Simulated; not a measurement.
# GaN/AlN: band offsets and transmission through a thin layer, part 2 of 3

Is the second crystal in GaN/AlN a barrier for electrons, for holes, or both? The lead is GaN zinc blende(111) and the layer set into it AlN zinc blende(111), on a common net of side 3.217 Å (+0.0 % and +3.4 % against typed lattice constants near PBE's). Layer spacings come from each crystal relaxed along the normal on that net, and the joins take bond lengths estimated from both crystals. The first steps treat the bulk crystals alone. PBEsol has lattice constants of its own, so the true strain differs. A measured valence offset exists (0.60 eV, GaN higher) and is compared at the end.

PBEsol DFT, plane waves, PAW files (the session's first sound run).

So far, slowest decay in the lead, at its filling level (Å⁻¹): step 6 (transmission through the layer, stack GaN 14 / AlN 4 …) 0.117.

## 7. T(E) of the stack, stack GaN 14 / AlN 6, barrier thickness 7.49 Å

System of this step: GaN (14) / AlN (6). The cell holds 20 atoms: 10 N, 7 Ga and 3 Al. Cell: a = 3.217 Å, b = 3.217 Å, c = 25.630 Å, α = 93.6°, β = 86.4°, γ = 120.0°. Regions: 0: GaN, 14 atoms (7 N and 7 Ga); 1: AlN, 6 atoms (3 N and 3 Al). The structure's axis is c.

A thicker layer on the same net, with the same lead.

Input file input.yaml:

```yaml
crystal:
  lattice:
    - [3.217, 0.0, 0.0]
    - [-1.6085, 2.786003724, 0.0]
    - [1.6085, -0.928667908, 25.5625230645]
  atoms:
    - { symbol: "N", position: [0.0, 0.0, 0.0] }
    - { symbol: Ga, position: [0.3250705828, 0.6749294172, 0.0247882517] }
    - { symbol: "N", position: [0.2996389981, 0.7003610019, 0.1010830057] }
    - { symbol: Ga, position: [0.6247095808, 0.3752904192, 0.1258712575] }
    - { symbol: "N", position: [0.5992779962, 0.4007220038, 0.2021660115] }
    - { symbol: Ga, position: [-0.0756514211, 0.0756514211, 0.2269542632] }
    - { symbol: "N", position: [-0.1010830057, 0.1010830057, 0.3032490172] }
    - { symbol: Ga, position: [0.223987577, 0.776012423, 0.3280372689] }
    - { symbol: "N", position: [0.1985559923, 0.8014440077, 0.404332023] }
    - { symbol: Ga, position: [0.5236265751, 0.4763734249, 0.4291202747] }
    - { symbol: "N", position: [0.4981949904, 0.5018050096, 0.5054150287] }
    - { symbol: Ga, position: [-0.1767344268, 0.1767344268, 0.5302032804] }
    - { symbol: "N", position: [-0.2021660115, 0.2021660115, 0.6064980345] }
    - { symbol: Ga, position: [0.1229045713, 0.8770954287, 0.6312862862] }
    - { symbol: "N", position: [0.0977226023, 0.9022773977, 0.706832193] }
    - { symbol: Al, position: [0.4233668941, 0.5766331059, 0.7298993177] }
    - { symbol: "N", position: [0.3985649401, 0.6014350599, 0.8043051796] }
    - { symbol: Al, position: [-0.2757907681, 0.2757907681, 0.8273723043] }
    - { symbol: "N", position: [-0.3005927221, 0.3005927221, 0.9017781662] }
    - { symbol: Al, position: [0.0250515697, 0.9749484303, 0.9248452909] }
kpoints:
  mp_grid: { grid: [12, 12, 1] }
scf:
  occupations: { method: fixed }
  max_iter: 120
hamiltonian:
  xc: pbesol
output:
  eigenvalues: true
  transmission:
    leads: [[6, 8]]
    kpoints: [[0.0, 0.0]]
    e_range: [-1.5, 3.5]
    de: 0.06
  write_potential: true
  write_density: true
  volumetric_format: npy
  elf: true
```

On the command line:

```
$ dft run input.yaml --threads 4 --pin off --max-ram 16384MiB --backend cpu --events-out ev --progress --plain --runs-dir out
```

It took 29 s on 4 threads of Arm Neoverse V2, shared host; peak memory 1.1 GiB.

Numbers from this step:

| Item | Value |
| --- | --- |
| free energy | -31577.2503 eV |
| Fermi energy | 8.621 eV |
| gap on the k-mesh | 1.833 eV |
| potential step in the lower lead | 28.5 meV |

One spin. Table of transmission, mean over the listed wavevectors by energy, zero at the highest filled level on the SCF mesh:

energy (eV), transmission, mean over the listed wavevectors and a bar:
```
    -1.50      0.766 ###########################
    -1.38      0.715 #########################
    -1.26      0.665 #######################
    -1.08      0.594 #####################
    -0.96      0.554 ###################
    -0.84      0.514 ##################
    -0.72      0.475 #################
    -0.54      0.417 ###############
    -0.42      0.378 #############
    -0.30      0.337 ############
    -0.18      0.290 ##########
     0.00      0.183 ######
     0.12      0.030 #
     0.24      0.000 
     0.36      0.000 
     0.54      0.000 
     0.66      0.000 
     0.78      0.000 
     0.90      0.000 
     1.08      0.000 
     1.20      0.000 
     1.32      0.000 
     1.44      0.000 
     1.62      0.000 
     1.74      0.085 ###
     1.86      0.161 ######
     1.98      0.219 ########
     2.16      0.297 ##########
     2.28      0.349 ############
     2.40      0.404 ##############
     2.52      0.460 ################
     2.70      0.547 ###################
     2.82      0.605 #####################
     2.94      0.660 #######################
     3.06      0.712 #########################
     3.24      0.781 ###########################
     3.36      0.821 #############################
     3.48      0.858 ##############################
```

Electrostatic potential energy in the ca plane at fractional y = 0.000, with atoms of N and Al within 0.2 Å of it. With pseudopotentials it is smooth inside the atoms' cores, unlike the true potential.

Ten even steps from '0' (-18 eV) to '9' (13 eV), each cell a mean:
```
01799999999986211136100599999999999742358987
46899999999997311147200599999999998621137843
87789999889998643478744789999999998621137831
75578988778999987889975457999999999853368876
76578987778999999999862125884489999988789985
77789998888999988899862125871169999999999862
14899999999998754689975447886689999999999862
00799999999997311258634789999999999987789974
```
Columns run along c (16.0 Å, from fractional 0.00 to 0.62 of the cell; values clipped at the 3rd and 97th percentile), rows up along a (3.2 Å).

Valence density in the ca plane at fractional y = 0.000, with atoms of N and Al within 0.2 Å of it. It is the smooth field of the valence electrons, not physical close to the nuclei.

Ten steps, logarithmic in the rise over the least value, from '0' (0 e/Å³) to '9' (11 e/Å³), each cell a mean:
```
00110000124432234432123443100011000111101356
00000000246753345532001121101122111122211234
01111000135653345531000011001222211233321012
22332100123432234432101111001222211233321001
34543100011111123443223332100122111233321011
35653200000000013686335654200011000122211123
24443100001000014797446775200000000011001346
12222100012211123565335664200000000010001357
```
Columns run along c (16.0 Å, from fractional 0.38 to 1.00 of the cell), rows up along a (3.2 Å). Atoms in or near the plane, at fractional coordinates: N at (0.00, 0.00), Al at (0.92, 0.03).

ELF in the ca plane at fractional y = 0.000, with atoms of N and Al within 0.2 Å of it. It is the smooth field of the valence electrons, not physical close to the nuclei.

Values, 5 rows by 16 columns, each cell a mean:
```
0.07 0.14 0.08 0.19 0.20 0.59 0.55 0.22 0.62 0.43 0.14 0.24 0.18 0.42 0.21 0.74
0.17 0.18 0.09 0.18 0.17 0.66 0.73 0.14 0.17 0.17 0.43 0.62 0.31 0.72 0.41 0.34
0.62 0.57 0.08 0.15 0.18 0.47 0.46 0.21 0.51 0.32 0.33 0.56 0.32 0.72 0.42 0.13
0.74 0.71 0.10 0.12 0.09 0.16 0.12 0.35 0.72 0.55 0.08 0.17 0.18 0.53 0.27 0.56
0.47 0.52 0.07 0.14 0.13 0.22 0.15 0.35 0.68 0.58 0.05 0.07 0.08 0.09 0.18 0.75
```
Columns run along c (16.0 Å, from fractional 0.38 to 1.00 of the cell), rows up along a (3.2 Å). Atoms in or near the plane, at fractional coordinates: N at (0.00, 0.00), Al at (0.92, 0.03).

At the listed wavevectors the lead's channels close after +0.12 eV and open again at +1.68 eV (grid energies). At +1.88 eV, 0.2 eV over the upper of these grid energies, the mean transmission is 0.17, and at -0.08 eV it is 0.24. In the worse lead the potential repeats within 28 meV, which the program flags as too much for a lead, so a field runs through the lead, as a polar stacking gives, or the lead is short.

## 8. Transmission through the layer, stack GaN 14 / AlN 10, barrier thickness 12.48 Å

System of this step: GaN (14) / AlN (10). The cell holds 24 atoms: 12 N, 7 Ga and 5 Al. Cell: a = 3.217 Å, b = 3.217 Å, c = 30.546 Å, α = 90.0°, β = 90.0°, γ = 120.0°. Regions: 0: GaN, 14 atoms (7 N and 7 Ga); 1: AlN, 10 atoms (5 N and 5 Al). The structure's axis is c.

Input file input.yaml:

```yaml
crystal:
  lattice:
    - [3.217, 0.0, 0.0]
    - [-1.6085, 2.786003724, 0.0]
    - [0.0, 0.0, 30.5458340001]
  atoms:
    - { symbol: "N", position: [0.0, 0.0, 0.0] }
    - { symbol: Ga, position: [0.3333333333, 0.6666666667, 0.0207442447] }
    - { symbol: "N", position: [0.3333333333, 0.6666666667, 0.0845921138] }
    - { symbol: Ga, position: [0.6666666667, 0.3333333333, 0.1053363585] }
    - { symbol: "N", position: [0.6666666667, 0.3333333333, 0.1691842276] }
    - { symbol: Ga, position: [0.0, 0.0, 0.1899284723] }
    - { symbol: "N", position: [0.0, 0.0, 0.2537763414] }
    - { symbol: Ga, position: [0.3333333333, 0.6666666667, 0.2745205861] }
    - { symbol: "N", position: [0.3333333333, 0.6666666667, 0.3383684552] }
    - { symbol: Ga, position: [0.6666666667, 0.3333333333, 0.3591126999] }
    - { symbol: "N", position: [0.6666666667, 0.3333333333, 0.422960569] }
    - { symbol: Ga, position: [0.0, 0.0, 0.4437048137] }
    - { symbol: "N", position: [0.0, 0.0, 0.5075526828] }
    - { symbol: Ga, position: [0.3333333333, 0.6666666667, 0.5282969275] }
    - { symbol: "N", position: [0.3333333333, 0.6666666667, 0.5915181179] }
    - { symbol: Al, position: [0.6666666667, 0.3333333333, 0.6108220238] }
    - { symbol: "N", position: [0.6666666667, 0.3333333333, 0.6730891585] }
    - { symbol: Al, position: [0.0, 0.0, 0.6923930645] }
    - { symbol: "N", position: [0.0, 0.0, 0.7546601992] }
    - { symbol: Al, position: [0.3333333333, 0.6666666667, 0.7739641052] }
    - { symbol: "N", position: [0.3333333333, 0.6666666667, 0.8362312399] }
    - { symbol: Al, position: [0.6666666667, 0.3333333333, 0.8555351459] }
    - { symbol: "N", position: [0.6666666667, 0.3333333333, 0.9178022806] }
    - { symbol: Al, position: [0.0, 0.0, 0.9371061866] }
kpoints:
  mp_grid: { grid: [12, 12, 1] }
scf:
  occupations: { method: fixed }
  max_iter: 120
hamiltonian:
  xc: pbesol
output:
  eigenvalues: true
  transmission:
    leads: [[6, 8]]
    kpoints: [[0.0, 0.0]]
    e_range: [-1.5, 3.5]
    de: 0.06
  write_potential: true
  write_density: true
  volumetric_format: npy
```

Run time: 20 s. Hardware: 4 threads; peak memory 1.1 GiB; 77 s of CPU time.

At the listed wavevectors the lead's channels close after +0.12 eV and open again at +1.68 eV (grid energies). At +1.88 eV, 0.2 eV over the upper of these grid energies, the mean transmission is 0.027, and at -0.08 eV it is 0.046. In the worse lead the potential repeats within 40 meV, which the program flags as too much for a lead, so a field runs through the lead, as a polar stacking gives, or the lead is short.

## 9. T(E) of the stack, stack GaN 14 / AlN 12, barrier thickness 14.97 Å

System of this step: GaN (14) / AlN (12). The cell holds 26 atoms: 13 N, 7 Ga and 6 Al. Its edges and angles: a = 3.217 Å, b = 3.217 Å, c = 33.090 Å, α = 92.8°, β = 87.2°, γ = 120.0°. Regions: 0: GaN, 14 atoms (7 N and 7 Ga); 1: AlN, 12 atoms (6 N and 6 Al). The structure's axis is c.

Input file input.yaml:

```yaml
crystal:
  lattice:
    - [3.217, 0.0, 0.0]
    - [-1.6085, 2.786003724, 0.0]
    - [1.6085, -0.928667908, 33.0374894679]
  atoms:
    - { symbol: "N", position: [0.0, 0.0, 0.0] }
    - { symbol: Ga, position: [0.3269400887, 0.6730599113, 0.0191797339] }
    - { symbol: "N", position: [0.3072625805, 0.6927374195, 0.0782122585] }
    - { symbol: Ga, position: [0.6342026692, 0.3657973308, 0.0973919924] }
    - { symbol: "N", position: [0.614525161, 0.385474839, 0.156424517] }
    - { symbol: Ga, position: [-0.0585347503, 0.0585347503, 0.1756042508] }
    - { symbol: "N", position: [-0.0782122585, 0.0782122585, 0.2346367754] }
    - { symbol: Ga, position: [0.2487278302, 0.7512721698, 0.2538165093] }
    - { symbol: "N", position: [0.229050322, 0.770949678, 0.3128490339] }
    - { symbol: Ga, position: [0.5559904107, 0.4440095893, 0.3320287678] }
    - { symbol: "N", position: [0.5363129025, 0.4636870975, 0.3910612924] }
    - { symbol: Ga, position: [-0.1367470088, 0.1367470088, 0.4102410263] }
    - { symbol: "N", position: [-0.156424517, 0.156424517, 0.4692735509] }
    - { symbol: Ga, position: [0.1705155717, 0.8294844283, 0.4884532848] }
    - { symbol: "N", position: [0.151031202, 0.848968798, 0.5469063941] }
    - { symbol: Al, position: [0.4784151939, 0.5215848061, 0.5647544182] }
    - { symbol: "N", position: [0.459224858, 0.540775142, 0.6223254259] }
    - { symbol: Al, position: [-0.21339115, 0.21339115, 0.64017345] }
    - { symbol: "N", position: [-0.2325814859, 0.2325814859, 0.6977444577] }
    - { symbol: Al, position: [0.0948025061, 0.9051974939, 0.7155924818] }
    - { symbol: "N", position: [0.0756121702, 0.9243878298, 0.7731634895] }
    - { symbol: Al, position: [0.4029961622, 0.5970038378, 0.7910115135] }
    - { symbol: "N", position: [0.3838058263, 0.6161941737, 0.8485825212] }
    - { symbol: Al, position: [-0.2888101818, 0.2888101818, 0.8664305453] }
    - { symbol: "N", position: [-0.3080005177, 0.3080005177, 0.924001553] }
    - { symbol: Al, position: [0.0193834743, 0.9806165257, 0.9418495771] }
kpoints:
  mp_grid: { grid: [12, 12, 1] }
scf:
  occupations: { method: fixed }
  max_iter: 120
hamiltonian:
  xc: pbesol
output:
  eigenvalues: true
  dos: { projected: true, e_range: [-5, 7], de: 0.05 }
  transmission:
    leads: [[6, 8]]
    kpoints: [[0.0, 0.0]]
    e_range: [-1.5, 3.5]
    de: 0.06
  write_potential: true
  write_density: true
  volumetric_format: npy
checkpoint:
  write: b12.run
  compress: false
  write_wavefunctions: false
```

The job ended after 52 s (4 threads; peak memory 1.5 GiB).

At the listed wavevectors the lead's channels close after +0.12 eV and open again at +1.68 eV (grid energies). At +1.88 eV, 0.2 eV over the upper of these grid energies, the mean transmission is 0.011, and at -0.08 eV it is 0.019. In the worse lead the potential repeats within 44 meV, which the program flags as too much for a lead, so a field runs through the lead, as a polar stacking gives, or the lead is short.

## 10. Side by side

Times are for 4 threads of Arm Neoverse V2, shared host. Results by setting:

| no. | barrier thickness (Å) | potential step in the lower lead (meV) | time | memory (GiB) |
| --- | --- | --- | --- | --- |
| 1 | 5 | 20.7 | 11 s | 0.79 |
| 2 | 7.49 | 28.5 | 29 s | 1.1 |
| 3 | 12.48 | 39.5 | 20 s | 1.1 |
| 4 | 14.97 | 43.7 | 52 s | 1.5 |

The runs together. The transmission, mean over the listed wavevectors by energy, zero at the highest filled level on the SCF mesh:

| energy (eV) | 5 | 7.49 | 12.48 | 14.97 |
| --- | --- | --- | --- | --- |
| -1.5000 | 0.733 | 0.766 | 0.986 | 0.825 |
| -1.2600 | 0.703 | 0.665 | 0.930 | 0.986 |
| -1.0200 | 0.676 | 0.572 | 0.620 | 0.769 |
| -0.7800 | 0.688 | 0.495 | 0.336 | 0.310 |
| -0.4800 | 0.630 | 0.398 | 0.151 | 0.0910 |
| -0.2400 | 0.562 | 0.315 | 0.0784 | 0.0371 |
| 0.0000 | 0.398 | 0.183 | 0.0303 | 0.0120 |
| 0.2400 | 0 | 0 | 0 | 0 |
| 0.4800 | 0 | 0 | 0 | 0 |
| 0.7200 | 0 | 0 | 0 | 0 |
| 1.0200 | 0 | 0 | 0 | 0 |
| 1.2600 | 0 | 0 | 0 | 0 |
| 1.5000 | 0 | 0 | 0 | 0 |
| 1.7400 | 0.242 | 0.0853 | 0.0126 | 0.00481 |
| 1.9800 | 0.474 | 0.219 | 0.0384 | 0.0157 |
| 2.2200 | 0.583 | 0.323 | 0.0805 | 0.0391 |
| 2.5200 | 0.678 | 0.460 | 0.210 | 0.148 |
| 2.7600 | 0.736 | 0.576 | 0.454 | 0.477 |
| 3.0000 | 0.779 | 0.686 | 0.811 | 0.962 |
| 3.2400 | 0.807 | 0.781 | 0.997 | 0.919 |

## 11. Band offsets

This step: Band offsets by the line-up of averaged potentials, PBEsol DFT, plane waves, PAW files.

The middles of both crystals in the thickest stack are taken as bulk-like. The averaged potential there ties each bulk run's band edges to one scale.

Input file align.yaml:

```yaml
offset:
  left: { bulk: { run: GaN.run }, window: [5.804, 10.972], period: 2.5839 }
  right: { bulk: { run: AlN.run }, window: [22.438, 27.422], period: 2.4917 }
  interface: { run: b12.run, axis: 3 }
```

On the command line:

```
$ dft align-bands align.yaml -- --threads 4 --pin off
```

The job ended after 0.09 s (4 threads).

This step gave:

```yaml
valence_band_offset: -0.7479 eV
conduction_band_offset: 0.6011 eV
line_up_of_the_mean_potentials: 0.1735 eV
climb_of_the_potential_across_the_left_window: -0.08696 eV
climb_of_the_potential_across_the_right_window: 0.1090 eV
```

The valence offset is -0.75 eV. The program warns that the averaged potential varies by up to 0.11 eV inside a window, over its limit of 0.03 eV, so these middles are not quite bulk-like. The climbs have opposite signs, a built-in field, so the offset depends on where the windows lie. By hand: the valence edge lies +4.246 eV from the mean potential in the first crystal and +3.325 eV in the second, and the means differ by +0.173 eV across the join, so the offset is (+3.325) − (+4.246) + (+0.173) = -0.748 eV.

## 12. The alignment as a diagram

This step: Band alignment, PBEsol DFT, plane waves, PAW files.

No new run: the edges on one scale.

The band alignment (eV, zero at the valence edge of the left side):

|  | conduction bottom | valence top |
| --- | --- | --- |
| GaN (PBEsol) | 1.52 | 0.00 |
| AlN (PBEsol) | 2.12 | -0.75 |

## 13. Relaxing the interfaces

This step: PBEsol DFT, plane waves, PAW files.

The stack is relaxed at a fixed cell, since the spacings at the joins were only estimated. The total length stays as laid. The atoms in the middle of the lead are held.

input.yaml: that of step 9 with these lines changed.

```diff
@@ -40,15 +40,7 @@
 output:
-  eigenvalues: true
-  dos: { projected: true, e_range: [-5, 7], de: 0.05 }
-  transmission:
-    leads: [[6, 8]]
-    kpoints: [[0.0, 0.0]]
-    e_range: [-1.5, 3.5]
-    de: 0.06
-  write_potential: true
-  write_density: true
-  volumetric_format: npy
-checkpoint:
-  write: b12.run
-  compress: false
-  write_wavefunctions: false
+  eigenvalues: false
+  forces: true
+relax:
+  f_tol: 0.03
+  max_steps: 40
+  constraints: [{ sites: [2, 3, 4, 5, 6, 7, 8, 9, 10, 11] }]
```

On the command line:

```
$ dft run input.yaml --threads 4 --pin off --max-ram 16384MiB --backend cpu --events-out ev --progress --plain --runs-dir out
```

Run time: 85 s. Hardware: 4 threads; peak memory 1.4 GiB; 5.6 min of CPU time.

Relaxation path:

| step | energy less that of the first step (eV) | largest force component (eV/Å) |
| --- | --- | --- |
| 1 | 0.0000 | 0.5345 |
| 2 | -0.0108 | 0.2460 |
| 3 | -0.0144 | 0.0216 |
| 4 | -0.0144 | 0.0220 |

The atoms that moved most (Å):

| atom | dx | dy | dz | length |
| --- | --- | --- | --- | --- |
| N15 | 0.000 | 0.000 | 0.036 | 0.036 |
| Al24 | 0.000 | 0.000 | 0.027 | 0.027 |
| Al22 | 0.000 | 0.000 | 0.027 | 0.027 |
| Al20 | 0.000 | 0.000 | 0.027 | 0.027 |
| Al18 | 0.000 | 0.000 | 0.026 | 0.026 |
| N25 | 0.000 | 0.000 | 0.026 | 0.026 |
| N23 | 0.000 | 0.000 | 0.025 | 0.025 |
| N21 | 0.000 | 0.000 | 0.025 | 0.025 |

The relaxed structure:

```xyz
26
Lattice="3.2170 0.0000 0.0000 -1.6085 2.7860 0.0000 1.6085 -0.9287 33.0375" Properties=species:S:1:pos:R:3 pbc="T T T"
N     0.0000    0.0000   -0.0073
Ga    0.0000    1.8573    0.6346
N     0.0000    1.8573    2.5839
Ga    1.6085    0.9287    3.2176
N     1.6085    0.9287    5.1679
Ga    0.0000    0.0000    5.8015
N     0.0000    0.0000    7.7518
Ga    0.0000    1.8573    8.3855
N     0.0000    1.8573   10.3357
Ga    1.6085    0.9287   10.9694
N     1.6085    0.9287   12.9197
Ga    0.0000    0.0000   13.5533
N     0.0000    0.0000   15.5041
Ga    0.0000    1.8573   16.1414
N     0.0000    1.8573   18.1041
Al    1.6085    0.9287   18.6819
N     1.6085    0.9287   20.5829
Al    0.0000    0.0000   21.1760
N     0.0000    0.0000   23.0760
Al    0.0000    1.8573   23.6683
N     0.0000    1.8573   25.5680
Al    1.6085    0.9287   26.1601
N     1.6085    0.9287   28.0597
Al    0.0000    0.0000   28.6521
N     0.0000    0.0000   30.5525
Al    0.0000    1.8573   31.1402
```

Numbers from this step:

* free energy: -34294.7328 eV
* Fermi energy: 8.194 eV

The largest force component on a free atom ends at 0.022 eV/Å.

(Continued in part 3 of 3.)

[Logs are printed without paths, hosts, clocks, repeated set-up lines and the standing remarks that a program may print on its own settings, such as how far it seeks lower states.]

[Hosts, paths, dates, database ids (printed as entryN), source tags and the programs' standing remarks are cut or masked in the printed files.]
